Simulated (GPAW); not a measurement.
## As K-edge XANES of zinc-blende (AlAs)₁₋ₓ(InAs)ₓ at x = 0.75

Aim: the As K edge in zinc-blende (AlAs)₁₋ₓ(InAs)ₓ at x = 0.75, one member of a composition series.

Main program and level: GPAW 26.7.0; X-ray absorption from dipole matrix elements to empty bands, plane-wave PAW LDA.

### Step 1. Starting point

The cell holds 16 atoms: 6 In, 8 As and 2 Al. Its edges and angles: a = 8.427 Å, b = 8.427 Å, c = 8.427 Å, α = 60.0°, β = 60.0°, γ = 60.0°. 16-atom zinc-blende cell, 6 of 8 Al sites taken by In at random, lattice constants typed for the ends and interpolated (Vegard).

### Step 2. Relaxation

The cell was built by hand, so its atoms are relaxed first: near-edge features follow bond lengths closely.

Input file relax.py:

```python
import numpy as np
from ase import Atoms
from ase.parallel import parprint, paropen
from gpaw import GPAW, PW, FermiDirac, Mixer, MixerDif, setup_paths
from ase.optimize import BFGS

atoms = Atoms('InAsInAsAlAsAlAsInAsInAsInAsInAs',
    cell=[[0, 5.95875, 5.95875],
     [5.95875, 0, 5.95875],
     [5.95875, 5.95875, 0]],
    scaled_positions=[[0.999636, 0.002666, 0.996505],
     [0.120489, 0.131362, 0.123669],
     [0.004823, 0.99817, 0.497349],
     [0.121006, 0.126369, 0.626243],
     [0.00156, 0.500869, 0.00031],
     [0.123264, 0.625669, 0.124367],
     [0.999319, 0.500559, 0.501363],
     [0.121457, 0.624661, 0.621136],
     [0.497062, 0.998712, 0.002748],
     [0.622532, 0.125451, 0.126464],
     [0.49906, 0.001585, 0.50089],
     [0.625372, 0.124507, 0.624969],
     [0.498977, 0.497959, 0.002625],
     [0.625991, 0.625319, 0.124323],
     [0.501185, 0.502103, 0.501582],
     [0.625725, 0.626015, 0.624513]],
    pbc=True)
atoms.calc = GPAW(legacy_gpaw=True, mode=PW(400, force_complex_dtype=True), xc='LDA', setups={},
    kpts={'size': (3, 3, 3), 'gamma': True}, occupations=FermiDirac(0.08),
    charge=0, mixer=Mixer(0.1, 5, 50), maxiter=150,
    convergence={'density': 0.0001, 'eigenstates': 1e-6}, txt='relax.txt')
steps = []
opt = BFGS(atoms, logfile='-')
opt.attach(lambda: steps.append([atoms.get_potential_energy(), float(np.linalg.norm(atoms.get_forces(), axis=1).max())]))
done = opt.run(fmax=0.05, steps=30)
out = dict(done=bool(done), steps=steps, frac=atoms.get_scaled_positions().tolist())
import json
with paropen('out.json', 'w') as f:
    json.dump(out, f)
```

Run with:

```bash
$ OMP_NUM_THREADS=1 mpirun -n 4 gpaw python relax.py
```

Numbers of over 12 decimals in the logs are rounded to 6 here.

The program printed:

```text
Input parameters:
  convergence: {density: 0.0001,
                eigenstates: 1e-06}
  kpts: {gamma: True,
         size: (3, 3, 3)}
  maxiter: 150
  mixer: {backend: pulay,
          beta: 0.1,
          method: separate,
          nmaxold: 5,
          weight: 50}
  mode: {ecut: 400.0,
         force_complex_dtype: True,
         name: pw}
  occupations: {fixmagmom: False,
                name: fermi-dirac,
[...]
Forces in eV/Ang:
[...]
14 In   -0.00498   -0.02938   -0.01919
 15 As   -0.00123    0.02258   -0.00298
Step     Time          Energy          fmax
BFGS:    0 02:08:54      -75.109707        1.018537
BFGS:    1 02:09:17      -75.186346        0.865266
BFGS:    2 02:09:48      -75.384266        0.149431
BFGS:    3 02:10:02      -75.386222        0.137223
BFGS:    4 02:10:33      -75.369404        0.282255
BFGS:    5 02:11:04      -75.390690        0.042378
[key lines of the parts left out:]
Converged after 10 iterations.
Dipole moment: (-23.734758, -27.983449, -25.762940) |e|*Ang
Free energy:    -75.390690
Fermi level: 4.55244
```

Wall time 3 min (4 MPI ranks of Intel Xeon Platinum 8488C (Sapphire Rapids), shared host); peak memory 0.38 GiB.

In 5 steps the energy fell by 281 meV (energies extrapolated to zero smearing) and the largest force to 0.042 eV/Å. Atom 6 (As; the text counts from 1, the script from 0) is among those that moved most, by 0.10 Å.

### Step 3. Ground state of the crystal

The ground state comes first: it tells whether the system has a gap, which decides how the excited electron is treated.

Input file scf.py:

```python
import numpy as np
from ase import Atoms
from ase.parallel import parprint, paropen
from gpaw import GPAW, PW, FermiDirac, Mixer, MixerDif, setup_paths
from gpaw.test import gen
setup_paths.insert(0, '.')
gen('As', name='nch1s', xcname='LDA', corehole=(1, 0, 0), write_xml=True)
from gpaw.mpi import world
world.barrier()

atoms = Atoms('InAsInAsAlAsAlAsInAsInAsInAsInAs',
    cell=[[0, 5.95875, 5.95875],
     [5.95875, 0, 5.95875],
     [5.95875, 5.95875, 0]],
    scaled_positions=[[0.9994787, 0.0008958, 0.9991255],
     [0.1183648, 0.1421959, 0.1187663],
     [0.0020633, 0.9985283, 0.498349],
     [0.1189245, 0.1402033, 0.6196304],
     [0.9996947, 0.5028379, 0.9981337],
     [0.1147535, 0.6171806, 0.1338377],
     [0.9988175, 0.5006532, 0.4990955],
     [0.1157341, 0.6152997, 0.6330693],
     [0.4972523, 0.9992349, 0.0013664],
     [0.6228653, 0.124613, 0.1262485],
     [0.4983906, 0.0010138, 0.5018067],
     [0.6252906, 0.1252189, 0.6257005],
     [0.4984555, 0.5004173, 0.0014567],
     [0.6391397, 0.6205151, 0.1205885],
     [0.4995844, 0.5015844, 0.5006855],
     [0.6383433, 0.6216672, 0.6211648]],
    pbc=True)
atoms.calc = calc = GPAW(legacy_gpaw=True, mode=PW(400, force_complex_dtype=True), xc='LDA', setups={1: 'nch1s'},
    kpts={'size': (3, 3, 3), 'gamma': True}, occupations=FermiDirac(0.05),
    charge=0, mixer=Mixer(0.1, 5, 50), maxiter=150,
    convergence={'density': 0.0001, 'eigenstates': 1e-6}, txt='scf.txt')
energy = atoms.get_potential_energy() + calc.get_reference_energy()
ef = calc.get_fermi_level()
out = dict(energy=energy, fermi=ef, forces=atoms.get_forces().tolist())
parprint(f'all-electron energy {energy:.4f} eV, Fermi level {ef:.4f} eV')
ev = np.array([[calc.get_eigenvalues(k, s) for k in range(len(calc.get_ibz_k_points()))] for s in range(calc.get_number_of_spins())])
out['homo'], out['lumo'], out['counts'] = ev[ev < ef].max(), ev[ev > ef].min(), sorted(set((ev < ef).sum((0, 2)).tolist()))
out['filled'] = (ev[:, 0] < ef).sum(1).tolist()
import json
with paropen('out.json', 'w') as f:
    json.dump(out, f)
```

Run with:

```bash
$ OMP_NUM_THREADS=1 mpirun -n 4 gpaw python scf.py
```

The program printed:

```text
Input parameters:
  convergence: {density: 0.0001,
                eigenstates: 1e-06}
  kpts: {gamma: True,
         size: (3, 3, 3)}
  maxiter: 150
  mixer: {backend: pulay,
          beta: 0.1,
          method: separate,
          nmaxold: 5,
          weight: 50}
  mode: {ecut: 400.0,
         force_complex_dtype: True,
         name: pw}
  occupations: {fixmagmom: False,
                name: fermi-dirac,
                width: 0.05}
  setups: {1: nch1s}

Initialize ...

[... PAW data sets ...]

Reference energy: -1463521.847726  # eV

Spin-paired calculation

[... convergence settings ...]
Symmetries present (total): 1
  [... symmetry matrices ...]

27 k-points: 3 x 3 x 3 Monkhorst-Pack grid
14 k-points in the irreducible part of the Brillouin zone
       k-points in crystal coordinates                weights
   0:     0.00000000    0.00000000    0.00000000          1/27
   1:     0.00000000    0.00000000    0.33333333          2/27
   2:     0.00000000    0.33333333   -0.33333333          2/27
   3:     0.00000000    0.33333333    0.00000000          2/27
   4:     0.00000000    0.33333333    0.33333333          2/27
   5:     0.33333333   -0.33333333   -0.33333333          2/27
   6:     0.33333333   -0.33333333    0.00000000          2/27
   7:     0.33333333   -0.33333333    0.33333333          2/27
   8:     0.33333333    0.00000000   -0.33333333          2/27
   9:     0.33333333    0.00000000    0.00000000          2/27
          ...
  13:     0.33333333    0.33333333    0.33333333          2/27

Wave functions: Plane wave expansion
  Cutoff energy: 400.000 eV
  Number of coefficients (min, max): 7668, 7727
  Pulay-stress correction: 0.000000 eV/Ang^3 (de/decut=0.000000)
  Using FFTW library
  Wavefunction extrapolation:
    Improved wavefunction reuse through dual PAW basis

Occupation numbers: Fermi-Dirac:
  width: 0.0500  # eV

Eigensolver
   Davidson(niter=2)

Densities:
  Coarse grid: 40*40*40 grid
  Fine grid: 80*80*80 grid
  Total Charge: 0.000000

Density mixing:
  Method: separate
  Backend: pulay
  Linear mixing parameter: 0.1
  old densities: 5
  Width of damping distribution: 1.1
  Damping of long wavelength oscillations: 50

[... Hamiltonian set-up ...]
Number of atoms: 16
Number of atomic orbitals: 94
Number of bands in calculation: 79
Number of valence electrons: 124
Bands to converge: occupied

... initialized

Initializing position-dependent things.

Density initialized from atomic densities
Creating initial wave functions:
  79 bands from LCAO basis set

                                Al

                       Al
                         In
                         As
                   In
                As
                     In
                  As
            In            In
         As             As
              In
              As
                As

       As

Atomic positions and initial magnetic moments

Positions:
   0 In     5.958877   11.909183    5.960982    ( 0.0000,  0.0000,  0.0000)
   1 As     1.555009    1.413005    1.552616    ( 0.0000,  0.0000,  0.0000)
   2 In     8.919518    2.981832    5.962275    ( 0.0000,  0.0000,  0.0000)
   3 As     4.527659    4.400864    1.544078    ( 0.0000,  0.0000,  0.0000)
   4 Al     8.943915   11.904560    8.953216    ( 0.0000,  0.0000,  0.0000)
   5 As     4.475130    1.481293    4.361412    ( 0.0000,  0.0000,  0.0000)
   6 Al     5.957253    8.925689    8.934971    ( 0.0000,  0.0000,  0.0000)
[...]
13 As     4.416051    4.527030    7.505968    ( 0.0000,  0.0000,  0.0000)
  14 In     5.972276    5.960358    5.965715    ( 0.0000,  0.0000,  0.0000)
  15 As     7.405725    7.505094    7.508088    ( 0.0000,  0.0000,  0.0000)

Unit cell:
           periodic     x           y           z      points  spacing
  1. axis:    yes    0.000000    5.958750    5.958750    40     0.1720
  2. axis:    yes    5.958750    0.000000    5.958750    40     0.1720
  3. axis:    yes    5.958750    5.958750    0.000000    40     0.1720

  Lengths:   8.426945   8.426945   8.426945
  Angles:   60.000000  60.000000  60.000000

Effective grid spacing dv^(1/3) = 0.1877

iter:   1   -77.445325
iter:   2   -76.701075   -2.09  -1.10
iter:   3   -75.517018   -1.69  -1.17
iter:   4   -75.424399   -3.05  -1.52
iter:   5   -75.415603   -3.08  -1.69
iter:   6   -75.387092c  -3.10  -2.14
iter:   7   -75.382398c  -4.37  -2.47
iter:   8   -75.381956c  -5.30  -2.73
iter:   9   -75.381316c  -4.85  -2.81
iter:  10   -75.381230c  -5.47  -3.33
iter:  11   -75.381194c  -6.38c -3.49
iter:  12   -75.381195c  -6.32c -3.68
iter:  13   -75.381178c  -6.85c -3.86
iter:  14   -75.381171c  -6.75c -3.99
iter:  15   -75.381171c  -7.69c -4.18c

Converged after 15 iterations.

Dipole moment: (-23.730866, -27.980665, -25.760979) |e|*Ang

Energy contributions relative to reference atoms: (reference = -1463521.847726)

Kinetic:       +181.584198
Potential:     -167.850083
External:        +0.000000
XC:             -90.886683
Entropy (-ST):   -0.007977
Local:           +1.775385
SIC:             +0.000000
--------------------------
Free energy:    -75.385159
Extrapolated:   -75.381171

Showing only first 2 kpts
 Kpt  Band  Eigenvalues  Occupancy
  0    60      4.41429    1.73183
  0    61      4.48005    1.26835
  0    62      4.48724    1.20043
  0    63      5.30773    0.00000

  1    60      4.13957    1.99873
  1    61      4.14297    1.99864
  1    62      5.61767    0.00000
  1    63      5.82148    0.00000

Fermi level: 4.50756

No gap
No difference between direct/indirect transitions

Forces in eV/Ang:
  0 In    0.00441    0.01266   -0.02205
  1 As   -0.00790    0.00819   -0.01384
  2 In    0.01494   -0.00328   -0.01506
  3 As   -0.00557   -0.00226    0.01466
  4 Al   -0.00039    0.00608   -0.00919
  5 As   -0.00440   -0.00387    0.00217
  6 Al    0.01100    0.00712    0.01503
[...]
13 As   -0.00885    0.00621   -0.01487
 14 In   -0.00289   -0.03164   -0.01844
 15 As   -0.00248    0.02096   -0.00392
Scalar-relativistic atomic LDA calculation for As (Arsenic, Z=33)
Core hole in 1s state (1s occupation: 2.0)
600 radial gridpoints.
|------------------------------------------------|
|------------------------------------------------|
[... the atom generator's iteration count ...]

Energy contributions:
-------------------------
Kinetic:    +2298.810624
XC:           -80.495842
Potential:  -4475.454781
-------------------------
Total:      -2257.139999

state      eigenvalue         ekin         rmax
-----------------------------------------------
1s^2.0 :  -429.649646   549.714764        0.030
2s^2.0 :   -54.524652   106.313752        0.170
2p^6.0 :   -47.885737   103.662753        0.136
3s^2.0 :    -6.960589    24.669262        0.522
3p^6.0 :    -4.903404    22.221985        0.521
3d^10.0:    -1.502997    17.049353        0.475
4s^2.0 :    -0.539904     3.098002        1.606
4p^3.0 :    -0.196323     1.805704        1.971
-----------------------------------------------
(units: Bohr and Hartree)

Generating PAW setup
Kinetic energy of the core from tauc = 2313.918695
Cutoffs:
rc(s)=2.000
rc(p)=2.000
rc(d)=2.000
rc(vbar)=1.800
rc(comp)=2.000
rc(nct)=2.000

Kinetic energy of the core states: 2287.197508
Charge: 0.0
Core electrons: 28.0
Valence electrons: 5.0
Pseudo-core charge: 1.220635
Shape function alpha=2.500
Pseudo-electron charge 6.693983
state    eigenvalue         norm
--------------------------------
4s(2) :    -0.539904     1.201804
*s    :     0.460096
4p(3) :    -0.196323     1.023247
*p    :     0.803677
*d    :     0.000000
--------------------------------

Diagonalizing with gridspacing h=0.050

state   all-electron     PAW
-------------------------------
4s:      -0.539904    -0.540221
4p:      -0.196323    -0.196570
*d:                    0.036990
*f:                    0.071517
-------------------------------
all-electron energy -1463597.2289 eV, Fermi level 4.5076 eV
```

Elapsed: 55 s, on 4 MPI ranks; peak memory 0.37 GiB; 3.7 min of CPU time.

The mesh shows no gap, so the system is treated as a metal and the core electron is put at the Fermi level (neutral cell).

### Step 4. Reference energy of the cell

The photon energy needs a difference of total energies, so the cell and mesh of the coming hole run are first run without a hole.

scf.py, as its differences from that of step 3:

```diff
@@ -32,3 +32,3 @@
 atoms.calc = calc = GPAW(legacy_gpaw=True, mode=PW(400, force_complex_dtype=True), xc='LDA', setups={1: 'nch1s'},
-    kpts={'size': (3, 3, 3), 'gamma': True}, occupations=FermiDirac(0.05),
+    kpts={'size': (3, 3, 3), 'gamma': True}, occupations=FermiDirac(0.1),
     charge=0, mixer=Mixer(0.1, 5, 50), maxiter=150,
```

The program printed:

```text
Input parameters:
  convergence: {density: 0.0001,
                eigenstates: 1e-06}
  kpts: {gamma: True,
         size: (3, 3, 3)}
  maxiter: 150
  mixer: {backend: pulay,
          beta: 0.1,
          method: separate,
          nmaxold: 5,
          weight: 50}
  mode: {ecut: 400.0,
         force_complex_dtype: True,
         name: pw}
  occupations: {fixmagmom: False,
                name: fermi-dirac,
[...]
4s(2) :    -0.539904     1.201804
*s    :     0.460096
4p(3) :    -0.196323     1.023247
*p    :     0.803677
*d    :     0.000000
--------------------------------

Diagonalizing with gridspacing h=0.050

state   all-electron     PAW
-------------------------------
4s:      -0.539904    -0.540221
4p:      -0.196323    -0.196570
*d:                    0.036990
*f:                    0.071517
-------------------------------
all-electron energy -1463597.2307 eV, Fermi level 4.5952 eV
[key lines of the parts left out:]
Converged after 14 iterations.
Dipole moment: (-23.735190, -27.983923, -25.762999) |e|*Ang
Free energy:    -75.395295
Fermi level: 4.59523
```

Elapsed: 54 s, on 4 MPI ranks; peak memory 0.37 GiB; 3.5 min of CPU time.

Reference energy: -1463597.231 eV with the cores included.

(Part 1 of 3 ends here.)

[Banner, clock and machine lines of the logs are left out without a mark of their own.]

[Logs are printed without paths, hosts, clocks, repeated set-up lines and the standing remarks that a program may print on its own settings, such as how far it seeks lower states.]

[Hosts, paths, dates, database ids (printed as entryN), source tags and the programs' standing remarks are cut or masked in the printed files.]

[Lists of maxima count a maximum above −3 eV only where it reaches 4 % of the highest in the window and stands out from its surroundings by 2 % of it (1.5 % where it reaches 55 %); shoulders and weaker maxima are passed over, and of the rest the first, up to two pre-edge ones and the few strongest are named.]
